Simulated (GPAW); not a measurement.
Records of electronic-structure calculations.

### W2CCl2 MXene monolayer: simulated STM images

The cell holds 5 atoms: 2 Cl, 2 W and 1 C. Cell: a = 3.379 Å, b = 3.379 Å, c = 21.452 Å, α = 90.0°, β = 90.0°, γ = 120.0°. Vacuum lies along c.

```xyz
5
Lattice="3.3788 0.0000 0.0000 -1.6894 2.9261 0.0000 0.0000 0.0000 21.4524" Properties=species:S:1:pos:R:3
Cl    0.0000    1.9508    8.0000
W     1.6894    0.9754    9.8086
C     0.0000    0.0000   10.7262
W     0.0000    1.9508   11.6439
Cl    1.6894    0.9754   13.4524
```

```
method                              : GPAW, PAW setups; slab in vacuum (and 1 further level or step)
program                             : GPAW 26.7.0
settings of one run                 : mode pw, cutoff 500 eV, PBE, k mesh (12, 12), fermi-dirac smearing, smearing width 0.05 eV, nbands 160, dipole on, probe 5.8 Å, height 3.5 Å, vac 8 Å, STM (-1, 1) V
cost                                : 2 runs, 38 min in all on 1 thread of Arm Neoverse V1, shared host (the runs of this entry)
notes                               : The layer’s cell and atoms come from the relaxation; spin-orbit coupling and temperature are left out.
work function, upper and lower face : 4.029 and 4.036 eV
dipole along the normal             : 4.9e-4 e Å
corrugation at -1 V                 : 0.103 Å
corrugation at 1 V                  : 0.0764 Å
```

The corrugation at constant current is largest at -1 V, where the tip height varies by 0.10 Å over the cell. Negative sample bias images filled states, positive bias empty ones. The images are of Tersoff-Hamann type: an s-wave tip, no tip-sample forces, heights closer than in a microscope.

[Logs are printed without paths, hosts, clocks, repeated set-up lines and the standing remarks that a program may print on its own settings, such as how far it seeks lower states.]

[Hosts, paths, dates, database ids (printed as entryN), source tags and the programs' standing remarks are cut or masked in the printed files.]
